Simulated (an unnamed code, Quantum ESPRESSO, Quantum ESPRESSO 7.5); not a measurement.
# Evanescent states of AgCl, rock salt type, lattice constant set to 5.62 Å

How good a tunnel barrier is AgCl, rock salt type, lattice constant set to 5.62 Å?

Calculated with Quantum ESPRESSO 7.5; plane-wave DFT, PBE, SG15 norm-conserving pseudopotentials (cross-check by the unnamed code with PAW datasets).

## 1. Starting point

The structure is cubic, space group Fm-3m (No. 225). The conventional cell has a = 5.620 Å, b = 5.620 Å, c = 5.620 Å, α = 90.00°, β = 90.00°, γ = 90.00°. Nearest to Ag lie 6 Cl at 2.81 Å. Nearest to Cl lie 6 Ag at 2.81 Å. Farther neighbours and most contacts between anions are not listed.

Structure file:

```cif
data_structure
_symmetry_space_group_name_H-M 'P 1'
_symmetry_Int_Tables_number 1
_cell_length_a 3.9739
_cell_length_b 3.9739
_cell_length_c 5.6200
_cell_angle_alpha 90.000
_cell_angle_beta 90.000
_cell_angle_gamma 90.000
_cell_volume 88.75
loop_
_atom_site_label
_atom_site_type_symbol
_atom_site_fract_x
_atom_site_fract_y
_atom_site_fract_z
_atom_site_occupancy
Ag1 Ag 0.00000 0.00000 0.00000 1
Cl2 Cl 0.50000 0.50000 0.00000 1
Ag3 Ag 0.50000 0.50000 0.50000 1
Cl4 Cl 0.00000 0.00000 0.50000 1
```

## 2. Ground state

pwcond needs a cell whose third axis lies along the current and stands perpendicular to the other two.

The input, scf.in:

```
&control
  prefix = 'scf'
  outdir = './out'
  pseudo_dir = './pseudo'
  calculation = 'scf'
  tprnfor = .true.
/
&system
  ibrav = 0
  nat = 4
  ntyp = 2
  ecutwfc = 60
  ecutrho = 240
  occupations = 'fixed'
  nbnd = 30
/
&electrons
  conv_thr = 1e-09
  mixing_beta = 0.6
  electron_maxstep = 120
/
ATOMIC_SPECIES
  Ag  107.8682  Ag_ONCV_PBE-1.2.upf
  Cl  35.4500  Cl_ONCV_PBE-1.2.upf
CELL_PARAMETERS angstrom
  3.97394011026840 0.00000000000000 0.00000000000000
  0.00000000000000 3.97394011026840 0.00000000000000
  0.00000000000000 0.00000000000000 5.62000000000000
ATOMIC_POSITIONS crystal
  Ag  0.000000000000 0.000000000000 0.000000000000
  Cl  0.500000000000 0.500000000000 0.000000000000
  Ag  0.500000000000 0.500000000000 0.500000000000
  Cl  0.000000000000 0.000000000000 0.500000000000
K_POINTS automatic
  6 6 6 0 0 0
```

Launch:

```console
$ OMP_NUM_THREADS=1 mpirun -n 2 pw.x -nk 2 -in scf.in > scf.out
```

The program printed:

```text
Program PWSCF v.7.5 starts
[citation notice left out]

     Parallel version (MPI & OpenMP), running on       2 processor cores
     Number of MPI processes:                 2
     Threads/MPI process:                     1

     MPI processes distributed on     1 nodes
[...]
Current dimensions of program PWSCF are:
     Max number of different atomic species (ntypx) = 10
     Max number of k-points (npk) =  40000
     Max angular momentum in pseudopotentials (lmaxx) =  4
     Found identity + ( -0.5000 -0.5000 -0.5000) symmetry
     This is a supercell, fractional translations are disabled
     Message from routine setup:
     using ibrav=0 with symmetry is DISCOURAGED, use correct ibrav instead

     K-points division:     npool     =       2
     Subspace diagonalization in iterative solution of the eigenvalue problem:
     a serial algorithm will be used

     G-vector sticks info
     --------------------
     sticks:   dense  smooth     PW     G-vecs:    dense   smooth      PW
     Sum        1085    1085    317                37601    37601    5977

     Using Slab Decomposition

     bravais-lattice index     =            0
     lattice parameter (alat)  =       7.5097  a.u.
     unit-cell volume          =     598.9293 (a.u.)^3
     number of atoms/cell      =            4
     number of atomic types    =            2
     number of electrons       =        52.00
     number of Kohn-Sham states=           30
     kinetic-energy cutoff     =      60.0000  Ry
     charge density cutoff     =     240.0000  Ry
     scf convergence threshold =      1.0E-09
     mixing beta               =       0.6000
     number of iterations used =            8  plain     mixing
     Exchange-correlation= PBE
                           (   1   4   3   4   0   0   0)

     celldm(1)=   7.509658  celldm(2)=   0.000000  celldm(3)=   0.000000
     celldm(4)=   0.000000  celldm(5)=   0.000000  celldm(6)=   0.000000

     crystal axes: (cart. coord. in units of alat)
               a(1) = (   1.000000   0.000000   0.000000 )
               a(2) = (   0.000000   1.000000   0.000000 )
               a(3) = (   0.000000   0.000000   1.414214 )

     reciprocal axes: (cart. coord. in units 2 pi/alat)
               b(1) = (  1.000000  0.000000  0.000000 )
               b(2) = (  0.000000  1.000000  0.000000 )
               b(3) = (  0.000000  0.000000  0.707107 )

     PseudoPot. # 1 for Ag read from file:
     ./pseudo/Ag_ONCV_PBE-1.2.upf
     Pseudo is Norm-conserving, Zval = 19.0
     Generated using ONCVPSP code by D. R. Hamann
     Using radial grid of  602 points,  6 beta functions with:
                l(1) =   0
                l(2) =   0
                l(3) =   1
                l(4) =   1
                l(5) =   2
                l(6) =   2

     PseudoPot. # 2 for Cl read from file:
     ./pseudo/Cl_ONCV_PBE-1.2.upf
     Pseudo is Norm-conserving, Zval =  7.0
     Generated using ONCVPSP code by D. R. Hamann
     Using radial grid of  602 points,  4 beta functions with:
                l(1) =   0
                l(2) =   0
                l(3) =   1
                l(4) =   1

     atomic species   valence    mass     pseudopotential
     Ag               19.00   107.86820     Ag( 1.00)
     Cl                7.00    35.45000     Cl( 1.00)

     16 Sym. Ops., with inversion, found

   Cartesian axes

     site n.     atom                  positions (alat units)
         1        Ag     tau(   1) = (   0.0000000   0.0000000   0.0000000  )
         2        Cl     tau(   2) = (   0.5000000   0.5000000   0.0000000  )
         3        Ag     tau(   3) = (   0.5000000   0.5000000   0.7071068  )
         4        Cl     tau(   4) = (   0.0000000   0.0000000   0.7071068  )

     number of k points=    40
                       cart. coord. in units 2pi/alat
        k(    1) = (   0.0000000   0.0000000   0.0000000), wk =   0.0092593
        k(    2) = (   0.0000000   0.0000000   0.1178511), wk =   0.0185185
        k(    3) = (   0.0000000   0.0000000   0.2357023), wk =   0.0185185
        k(    4) = (   0.0000000   0.0000000  -0.3535534), wk =   0.0092593
        k(    5) = (   0.0000000   0.1666667   0.0000000), wk =   0.0370370
        k(    6) = (   0.0000000   0.1666667   0.1178511), wk =   0.0740741
        k(    7) = (   0.0000000   0.1666667   0.2357023), wk =   0.0740741
        k(    8) = (   0.0000000   0.1666667  -0.3535534), wk =   0.0370370
        k(    9) = (   0.0000000   0.3333333   0.0000000), wk =   0.0370370
        k(   10) = (   0.0000000   0.3333333   0.1178511), wk =   0.0740741
[...]
k(   40) = (  -0.5000000  -0.5000000  -0.3535534), wk =   0.0092593

     Dense  grid:    37601 G-vectors     FFT dimensions: (  40,  40,  54)

     Estimated max dynamical RAM per process >      82.92 MB

     Estimated total dynamical RAM >     156.66 MB

     Initial potential from superposition of free atoms

     starting charge      51.9125, renormalised to      52.0000
     Starting wfcs are random

     total cpu time spent up to now is        1.2 secs

     per-process dynamical memory:    70.3 Mb

     Self-consistent Calculation

     iteration #  1     ecut=    60.00 Ry     beta= 0.60
     Davidson diagonalization with overlap
     ethr =  1.00E-02,  avg # of iterations = 10.3

     Threshold (ethr) on eigenvalues was too large:
     Diagonalizing with lowered threshold

     Davidson diagonalization with overlap
     ethr =  4.09E-04,  avg # of iterations =  2.1

     total cpu time spent up to now is       14.3 secs

     total energy              =    -635.72616318 Ry
     estimated scf accuracy    <       0.22032576 Ry

     iteration #  2     ecut=    60.00 Ry     beta= 0.60
[...]
total energy              =    -635.78100373 Ry
     estimated scf accuracy    <       0.03986425 Ry

     iteration #  3     ecut=    60.00 Ry     beta= 0.60
[...]
total energy              =    -635.79004391 Ry
     estimated scf accuracy    <       0.00169879 Ry

     iteration #  4     ecut=    60.00 Ry     beta= 0.60
[...]
total energy              =    -635.79030509 Ry
     estimated scf accuracy    <       0.00016695 Ry

     iteration #  5     ecut=    60.00 Ry     beta= 0.60
[...]
total energy              =    -635.79032678 Ry
     estimated scf accuracy    <       0.00000525 Ry

     iteration #  6     ecut=    60.00 Ry     beta= 0.60
[...]
total energy              =    -635.79032800 Ry
     estimated scf accuracy    <       0.00000040 Ry

     iteration #  7     ecut=    60.00 Ry     beta= 0.60
[...]
total energy              =    -635.79032810 Ry
     estimated scf accuracy    <          6.8E-09 Ry

     iteration #  8     ecut=    60.00 Ry     beta= 0.60
[...]
total energy              =    -635.79032810 Ry
     estimated scf accuracy    <       0.00000001 Ry

     iteration #  9     ecut=    60.00 Ry     beta= 0.60
[...]
End of self-consistent calculation

          k = 0.0000 0.0000 0.0000 (  4743 PWs)   bands (ev):

   -82.1471 -82.1471 -45.6372 -45.6359 -45.6359 -45.6351 -45.6350 -45.6350
    -7.2361  -6.8268   3.6068   4.7917   4.7917   5.0145   5.2997   5.2997
     5.2998   5.3434   5.3435   5.4784   5.4785   5.4785   5.5114   5.7301
     5.7301   5.7945   8.5764  10.1320  15.7665  16.1574

          k = 0.0000 0.0000 0.1179 (  4722 PWs)   bands (ev):

   -82.1471 -82.1471 -45.6370 -45.6358 -45.6358 -45.6352 -45.6350 -45.6350
    -7.2039  -6.8483   3.4802   4.6006   4.7679   4.7679   5.0334   5.1075
     5.1075   5.2804   5.3546   5.5000   5.6701   5.6701   5.7860   5.7860
     5.9709   5.9989   9.0347  10.3570  15.8221  15.8501

          k = 0.0000 0.0000 0.2357 (  4710 PWs)   bands (ev):

   -82.1471 -82.1471 -45.6367 -45.6357 -45.6357 -45.6356 -45.6352 -45.6352
    -7.1187  -6.9121   3.3355   3.8829   4.7415   4.7415   4.9012   4.9012
     5.0852   5.2278   5.3851   5.4690   5.8618   5.8618   5.8906   5.8906
     6.2371   6.2685  10.0923  10.9014  15.1246  16.1054

          k = 0.0000 0.0000-0.3536 (  4666 PWs)   bands (ev):

   -82.1471 -82.1471 -45.6361 -45.6361 -45.6354 -45.6354 -45.6354 -45.6354
    -7.0101  -7.0101   3.4431   3.4431   4.7766   4.7766   4.7766   4.7766
     5.1563   5.1563   5.4269   5.4269   5.9370   5.9370   5.9370   5.9370
     6.3416   6.3416  10.9974  10.9974  15.1208  15.1208

          k = 0.0000 0.1667 0.0000 (  4699 PWs)   bands (ev):

   -82.1471 -82.1471 -45.6370 -45.6361 -45.6358 -45.6353 -45.6352 -45.6350
    -7.1730  -6.8139   3.6672   4.1017   4.3249   4.4974   4.5774   4.9523
     5.2977   5.3334   5.3864   5.7065   5.7527   5.7760   5.7844   5.9530
     6.1686   6.3864   9.3861  10.7097  15.4363  15.9434

          k = 0.0000 0.1667 0.1179 (  4703 PWs)   bands (ev):

   -82.1471 -82.1471 -45.6370 -45.6360 -45.6358 -45.6356 -45.6351 -45.6351
    -7.1436  -6.8315   3.4958   4.1282   4.3153   4.3587   4.5227   4.5227
     5.2970   5.3807   5.3807   5.6188   5.6891   5.8054   6.2057   6.2178
     6.4045   6.4046   9.6730  10.9018  15.1962  15.8498

[...]
highest occupied, lowest unoccupied level (ev):     7.5956    8.5764

!    total energy              =    -635.79032810 Ry
     estimated scf accuracy    <          9.3E-10 Ry

     The total energy is the sum of the following terms:
     one-electron contribution =    -354.24764102 Ry
     hartree contribution      =     193.06066212 Ry
     xc contribution           =     -66.01406226 Ry
     ewald contribution        =    -408.58928694 Ry

     convergence has been achieved in   9 iterations

     Forces acting on atoms (cartesian axes, Ry/au):

     atom    1 type  1   force =     0.00000000    0.00000000    0.00000000
     atom    2 type  2   force =     0.00000000    0.00000000    0.00000000
     atom    3 type  1   force =     0.00000000    0.00000000    0.00000000
     atom    4 type  2   force =     0.00000000    0.00000000    0.00000000

     Total force =     0.000000     Total SCF correction =     0.000000

[...]
=------------------------------------------------------------------------------=
   JOB DONE.
=------------------------------------------------------------------------------=
```

Run time: 43 s. Hardware: 2 MPI ranks of Arm Neoverse V2, shared host; peak memory 0.24 GiB; 86 s of CPU time.

Numbers from this step:

| Quantity | Value |
| --- | --- |
| free energy | -8650.3681 eV |
| valence top, on the run's zero | 7.596 eV |
| conduction bottom, on the run's zero | 8.576 eV |
| gap by band count | 0.9808 eV |

The run needed 9 iterations to bring the estimated error under 1e-09 Ry.

(Continued in part 2 of 4.)

[Logs are printed without paths, hosts, clocks, repeated set-up lines and the standing remarks that a program may print on its own settings, such as how far it seeks lower states.]

[Hosts, paths, dates, database ids (printed as entryN), source tags and the programs' standing remarks are cut or masked in the printed files.]

[Maps of the electrostatic potential energy from the unnamed code leave out the sawtooth potential of an applied field or a dipole correction, so their vacuum need not be flat; planar profiles and work functions include it.]
